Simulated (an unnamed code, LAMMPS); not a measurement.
# Charge trapping in a frame of Li+ triflate in fluoroethylene carbonate from 350 K (78 atoms), part 2 of 5

Aim: add and remove one electron in a frame of Li+ triflate in fluoroethylene carbonate from 350 K (78 atoms), with atoms held and relaxed, and read trapping energy and localisation.

unnamed code; Kohn-Sham DFT, PBE+D4, PAW (set soft_2), plane waves.

The cell: 12 F, 20 C, 24 O, 18 H, 2 S and 2 Li. The network of contacts between molecules at the start is that of the classical potential that made the cell. The Brillouin zone is sampled at Γ only, in a cell whose shortest periodic width is 10 Å. The liquid is relaxed first.

So far. Step 2 (Single point at the start): The r.m.s. force at the start is 1.1 eV/Å. Step 3 (Relaxation): The relaxation converged after 18 steps, 5.00 eV below its start, with a largest force component of 0.054 eV/Å.

## (4) Single point at the relaxed geometry

The electronic structure is read at the final geometry, in a run of its own.

File input.yaml:

```yaml
crystal:
  lattice:
    - [10.02494, 0.0, 0.0]
    - [0.0, 10.02494, 0.0]
    - [0.0, 0.0, 10.02494]
  atoms:
    - { symbol: F, position: [0.20768, 0.96097, 0.12566] }
    - { symbol: C, position: [0.21458, 0.10056, 0.13517] }
    - { symbol: C, position: [0.33475, 0.14062, 0.21855] }
    - { symbol: O, position: [0.43649, 0.16507, 0.1196] }
    - { symbol: C, position: [0.37796, 0.17372, 0.99839] }
    - { symbol: O, position: [0.43598, 0.19615, 0.89596] }
    [... 66 atom lines left out ...]
    - { symbol: C, position: [0.36893, 0.55444, 0.24983] }
    - { symbol: F, position: [0.48421, 0.48742, 0.26675] }
    - { symbol: F, position: [0.26839, 0.47649, 0.29736] }
    - { symbol: F, position: [0.37264, 0.66634, 0.32325] }
    - { symbol: Li, position: [0.57375, 0.76929, 0.92553] }
    - { symbol: Li, position: [0.06714, 0.77629, 0.10989] }
kpoints:
  mp_grid: { grid: [1, 1, 1] }
hamiltonian:
  xc: pbe
  dispersion: d4
scf:
  occupations: { method: gaussian, width: 0.025 }
output:
  forces: true
  stress: true
  populations: true
  dos:
    method: { smearing: { sigma: 0.15 } }
    de: 0.1
    projected: { site_lists: { C: [C], F: [F], H: [H], Li: [Li], O: [O] } }
  eigenvalues: true
  write_density: true
  write_potential: true
  volumetric_format: npy
```

On the command line:

```bash
> dft run input.yaml --threads 4 --pin off --max-ram 8192MiB --backend cpu --events-out ev --progress --plain --runs-dir out
```

Numbers of over 12 decimals in the logs are rounded to 6 here.

The log of the run:

```text
[...]
Crystal: 78 atoms, lattice volume = 1007.501 Å³
Basis set: ecut = 420 eV, 19597 PW (Γ), exchange–correlation on 144×144×144 points (8 copies of the dense FFT grid, shifted against one another)
Bands: 250, of which v1, the nominal top of the filled ones, is band 172 counted from 1 (171 counted from 0)
Symmetry: 1 space group operations
[...]
k-points: 1
[...]
SCF iter   1: F=—  HF=-30826.490071 eV  |F-HF|=—  |Δ(HF+E_count)|=         —  Δρ=5.51e-3  dr2=2.86e-1  ethr=1.77e-3  ⟨swp⟩=6.0  Hψ=1141  notcnv=0  defer=11
[...]
SCF iter  10: F=-30826.419124 eV  HF=-30826.419124 eV  |F-HF|=1.10e-8  |Δ(HF+E_count)|=   1.71e-8  Δρ=1.78e-6  dr2=3.21e-8  ethr=2.91e-11  ⟨swp⟩=18.0  Hψ=2245  notcnv=0
[...]
SCF 1 converged in 10 iterations: F = -30826.419124 eV  dr2 = 3.21e-8
[...]
WARN: The input density's exchange-correlation potential varies sharply where the density is thin. Do not read a vacuum level from v_tot or v_xc, or from such a field of the output density. On a cell that repeats whose density bears no net charge and no dipole along the vacuum's axis use v_es (v_loc + v_h of the components); [...]
SCF converged after 10 iterations
Free energy (F): -30826.419124 eV
[...]
Internal energy: -30826.419124 eV  (E = F + TS)
E sigma→0 (E₀):  -30826.419124 eV
Fermi energy:    2.139519 eV
[...]
--- Forces (eV/Å), atoms counted from 1 ---
  atom   1  F      0.00423736     0.01244711    -0.00239735
  atom   2  C      0.00061994    -0.00213397    -0.00265954
  atom   3  C      0.00531775     0.00457538     0.00087772
  atom   4  O     -0.00570816     0.00441084     0.00346071
  atom   5  C     -0.01297043    -0.00058744    -0.01308442
  atom   6  O      0.00368887    -0.00212504     0.00876872
  atom   7  O      0.00980895    -0.00290593     0.01230956
  atom   8  H      0.00413802    -0.00072609    -0.00189396
  atom   9  H      0.00355671    -0.00948464    -0.00058600
  atom  10  H     -0.00253308     0.00203990    -0.00787892
  atom  11  F     -0.00291476    -0.00948853     0.00858993
  atom  12  C      0.00176047    -0.00511922     0.00262213
  atom  13  C      0.00115667    -0.00078636    -0.01017639
  atom  14  O      0.00750218     0.01521623     0.01043270
[...]
atom  77  Li     0.00788019    -0.02109439    -0.00598022
  atom  78  Li     0.00132643    -0.00322200     0.00812392
  max |Σ_I F_I| component: 1.94e-4 eV/Å
--- Stress (GPa, compression-positive) ---
       -0.126406      -0.046668       0.050457
       -0.046672      -0.213243      -0.017591
        0.050461      -0.017592      -0.246033
  P = ⅓ Tr σ = -0.1952 GPa (-1.952 kbar)
--- Band table (eV) ---
[...]
--- Löwdin populations: 78 sites ---
  site symbol       q [e]
     0      F      7.2826
     1      C      3.6229
     2      C      4.0796
[...]
77     Li      2.2321
  spilling = 0.013160 (of n_electrons = 344.000000)
```

It took 28 s on 4 threads of Intel Xeon at 2.50GHz (Skylake/Cascade Lake), shared host; peak memory 1.2 GiB.

The program notes that the exchange-correlation potential is rough where the density is thin.

The run gave:

| Property | Result |
| --- | --- |
| free energy | -30826.4191 eV |
| free energy per atom | -395.2105 eV/atom |
| SCF cycles | 10 |
| pressure | -0.1952 GPa |
| r.m.s. force component | 0.0133 eV/Å |
| longest force | 0.06169 eV/Å |
| Fermi energy | 2.14 eV |
| gap (highest filled to lowest empty level) | 5.189 eV |
| spilling of the projection | 0.01316 |

Löwdin charges by element (they lack the spilled electrons, 0.058 e an atom on average):

| element | coordination | atoms | mean charge (e) | spread | least | most |
| --- | --- | --- | --- | --- | --- | --- |
| C | all | 20 | 0.373 | 0.328 | -0.0838 | 0.736 |
| F | all | 12 | -0.247 | 0.032 | -0.292 | -0.207 |
| H | all | 18 | 0.236 | 0.007 | 0.219 | 0.247 |
| Li | all | 2 | 0.765 | 0.0031 | 0.762 | 0.768 |
| O | all | 24 | -0.430 | 0.217 | -0.818 | -0.239 |
| S | all | 2 | 2.29 | 0.0173 | 2.27 | 2.31 |

Density of states as counts of states in windows of 1 eV (from the Fermi level), total and the larger projections:

| from (eV) | to (eV) | total | O p | C p | F p | H s | C s | O s |
| --- | --- | --- | --- | --- | --- | --- | --- | --- |
| -18 | -17 | 0.0 | 0.0 | 0.0 | 0.0 | 0.0 | 0.0 | 0.0 |
| -17 | -16 | 0.2 | 0.0 | 0.0 | 0.0 | 0.0 | 0.1 | 0.0 |
| -16 | -15 | 11.8 | 2.1 | 1.1 | 0.4 | 1.4 | 5.6 | 0.6 |
| -15 | -14 | 4.0 | 0.1 | 0.2 | 1.4 | 0.0 | 0.8 | 0.2 |
| -14 | -13 | 12.0 | 4.4 | 2.7 | 0.7 | 1.1 | 2.4 | 0.1 |
| -13 | -12 | 4.3 | 1.1 | 1.1 | 0.7 | 0.0 | 0.2 | 0.6 |
| -12 | -11 | 13.6 | 3.9 | 3.7 | 2.5 | 0.1 | 0.9 | 1.7 |
| -11 | -10 | 20.5 | 3.4 | 5.8 | 8.1 | 0.9 | 0.1 | 0.6 |
| -10 | -9 | 21.6 | 6.7 | 6.5 | 3.1 | 1.9 | 0.6 | 1.7 |
| -9 | -8 | 21.1 | 8.4 | 5.5 | 2.6 | 1.9 | 0.4 | 1.3 |
| -8 | -7 | 38.5 | 12.8 | 5.9 | 13.6 | 1.5 | 0.3 | 2.6 |
| -7 | -6 | 26.6 | 5.7 | 4.2 | 13.9 | 1.5 | 0.2 | 0.7 |
| -6 | -5 | 27.8 | 13.3 | 2.2 | 10.4 | 0.6 | 0.2 | 0.7 |
| -5 | -4 | 35.9 | 24.2 | 3.5 | 5.4 | 1.6 | 0.2 | 0.2 |
| -4 | -3 | 26.5 | 21.5 | 1.6 | 1.3 | 0.9 | 0.3 | 0.1 |
| -3 | -2 | 3.7 | 3.7 | 0.0 | 0.0 | 0.0 | 0.0 | 0.0 |
| -2 | 2 | 0.0 | 0.0 | 0.0 | 0.0 | 0.0 | 0.0 | 0.0 |
| 2 | 3 | 8.6 | 3.0 | 4.2 | 0.1 | 0.3 | 0.1 | 0.1 |
| 3 | 4 | 12.9 | 2.6 | 5.2 | 0.2 | 0.7 | 0.6 | 0.7 |
| 4 | 5 | 23.2 | 2.5 | 7.0 | 1.5 | 2.1 | 1.4 | 0.7 |

Between -26 and -18 eV lie 48 more states.

The stored curve holds about 316 of the 344 electrons; the rest, give or take the few that broadening carries across the Fermi level, lie in deeper levels below its range.

Not all projections were asked for or kept, so they needn't add up to the total.

The levels nearest the highest filled one (over half full), pooled over k-points and spins:

| level less the highest filled one (eV) | occupation |
| --- | --- |
| -1.04 | 2 |
| -0.998 | 2 |
| -0.905 | 2 |
| -0.867 | 2 |
| -0.289 | 2 |
| 0 | 2 |
| 5.19 | 0 |
| 5.41 | 0 |
| 5.48 | 0 |
| 5.54 | 0 |
| 5.58 | 0 |
| 5.66 | 0 |

Valence density in the ab plane at fractional z = 0.601, with atoms of F and C and O and H within 0.2 Å of it. It is the smooth field of the valence electrons, not physical close to the nuclei.

Ten steps, logarithmic in the rise over the least value, from '_' (0.00 × 1e0 e/Å³) to '@' (9.36 × 1e0 e/Å³), each cell a mean:
```
____::++******++++++==::..______________..::==++==::____
____..--++******++==--::..______________::--++**++--..__
____..::==****++==::::..______________..--==****++--..__
____..::==++**==::......______________..==++**++==::....
____..--==****==--....________________::==****==--::::..
____..--++****==--::..________________..--====::::......
____..::==++++--::....__________________........________
______..::----::..______________________________________
__________....____________......________________________
________________________::==++++--..____________________
..____..::::..________..--##@@@@**::____________........
::..::==****==..______..==##@@@@**::________..::------::
==--==##@@@@**--______..--++####==::________::==++======
**++++##@@@@**--..__....::--==--::....____..::==++++==++
******++****==..__..::--======--::::::....__..::----==++
++**++==::::..__..::==++**++==--::----::....____....::--
++****==::______..--++******++======++==--::....____..::
++####++::______..--==++++****************++==::..__..--
++****++::________::----==++######****##%%%%##==..__..::
::----::..__________....::==****++====**%%@@%%==::____..
__....__________________..::------::::==**##**--..______
____________________________....____..::----::..________
____..::::::....::::::..__________________....__________
____::++++==----======::____________________..::....____
```
Columns run along a (10.0 Å), rows up along b (10.0 Å). Atoms in or near the plane, at fractional coordinates: F at (0.52, 0.52), C at (0.43, 0.30), C at (0.65, 0.25), O at (0.75, 0.19), C at (0.22, 0.93), H at (0.13, 0.99), H at (0.84, 0.95), F at (0.17, 0.45), C at (0.05, 0.38), H at (0.84, 0.45).

Electrostatic potential energy in the ab plane at fractional z = 0.601, with atoms of F and C and O and H within 0.2 Å of it. With pseudopotentials it is smooth inside the atoms' cores, unlike the true potential.

Ten even steps from '_' (-47 eV) to '@' (7 eV), each cell a mean:
```
@@@@%%==----..==****%%@@@@@@@@@@@@@@@@@@@@@@%%==++%%@@@@
@@@@@@%%**____..**%%%%@@@@@@@@@@@@@@@@@@@@%%**--++%%@@@@
@@@@@@@@##--..==##%%@@@@@@@@@@@@@@@@@@@@%%++..::**%%@@@@
@@@@@@@@##++++##%%@@@@@@@@@@@@@@@@@@@@@@%%++..::**%%@@@@
@@@@@@%%++....**%%@@@@@@@@@@@@@@@@@@@@@@%%++++**%%@@@@@@
@@@@@@%%++..::**%%@@@@@@@@@@@@@@@@@@@@@@%%##%%@@@@@@@@@@
@@@@@@@@%%****%%@@@@@@@@@@@@@@@@@@@@@@@@@@@@@@@@@@@@@@@@
@@@@@@@@@@%%%%@@@@@@@@@@@@@@@@@@@@@@@@@@@@@@@@@@@@@@@@@@
@@@@@@@@@@@@@@@@@@@@@@@@@@@@@@@@@@@@@@@@@@@@@@@@@@@@@@@@
@@@@@@@@@@@@@@@@@@@@@@@@@@@@####@@@@@@@@@@@@@@@@@@@@@@@@
@@@@@@@@@@@@@@@@@@@@@@@@@@==..::**@@@@@@@@@@@@@@@@@@@@@@
@@@@@@%%++++%%@@@@@@@@@@@@--__..++@@@@@@@@@@@@%%%%%%%%%%
%%####==__..++@@@@@@@@@@@@##====%%@@@@@@@@@@%%==++##**##
==..----__..++@@@@@@@@@@%%%%##%%@@@@@@@@@@@@%%==++##**##
..____==****@@@@@@@@@@%%######%%%%@@@@@@@@@@@@%%%%%%%%##
--..::##%%@@@@@@@@@@##--..==##%%%%%%%%%%@@@@@@@@@@@@@@%%
##==++##@@@@@@@@@@@@**____..**%%##++--++%%@@@@@@@@@@@@%%
**::::**@@@@@@@@@@@@##--..--++==++____..++**%%@@@@@@@@@@
%%++++%%@@@@@@@@@@@@%%%%##**--..--..__....__--%%@@@@@@@@
@@@@@@@@@@@@@@@@@@@@@@@@@@%%**==**##**++..__::%%@@@@@@@@
@@@@@@@@@@@@@@@@@@@@@@@@@@@@@@@@@@@@@@%%**==**@@@@@@@@@@
@@@@@@@@@@@@@@@@@@@@@@@@@@@@@@@@@@@@@@@@@@@@@@@@@@@@@@@@
@@@@@@%%%%@@@@@@@@@@@@@@@@@@@@@@@@@@@@@@@@@@@@@@@@@@@@@@
@@@@%%----##%%%%%%%%@@@@@@@@@@@@@@@@@@@@@@@@@@@@@@@@@@@@
```
Columns run along a (10.0 Å; values clipped at the 3rd and 97th percentile), rows up along b (10.0 Å). Atoms in or near the plane, at fractional coordinates: F at (0.52, 0.52), C at (0.43, 0.30), C at (0.65, 0.25), O at (0.75, 0.19), C at (0.22, 0.93), H at (0.13, 0.99), H at (0.84, 0.95), F at (0.17, 0.45), C at (0.05, 0.38), H at (0.84, 0.45).

The highest filled and lowest empty levels differ by 5.19 eV (at Γ alone); a semilocal functional tends to put such gaps too low. In a disordered cell it changes from sample to sample and from frame to frame. Mean Löwdin charges: C +0.37, F -0.25, H +0.24, Li +0.76, O -0.43, S +2.29 e (they miss 1.3 % of the electrons, so they add up to more than the cell's charge). The largest share in the top eV of filled states is O p (87 % of the projected weight), and in the lowest eV of empty states C p (52 % of the projected weight).

(Continued in part 3 of 5.)

[Logs are printed without paths, hosts, clocks, repeated set-up lines and the standing remarks that a program may print on its own settings, such as how far it seeks lower states.]

[Hosts, paths, dates, database ids (printed as entryN), source tags and the programs' standing remarks are cut or masked in the printed files.]
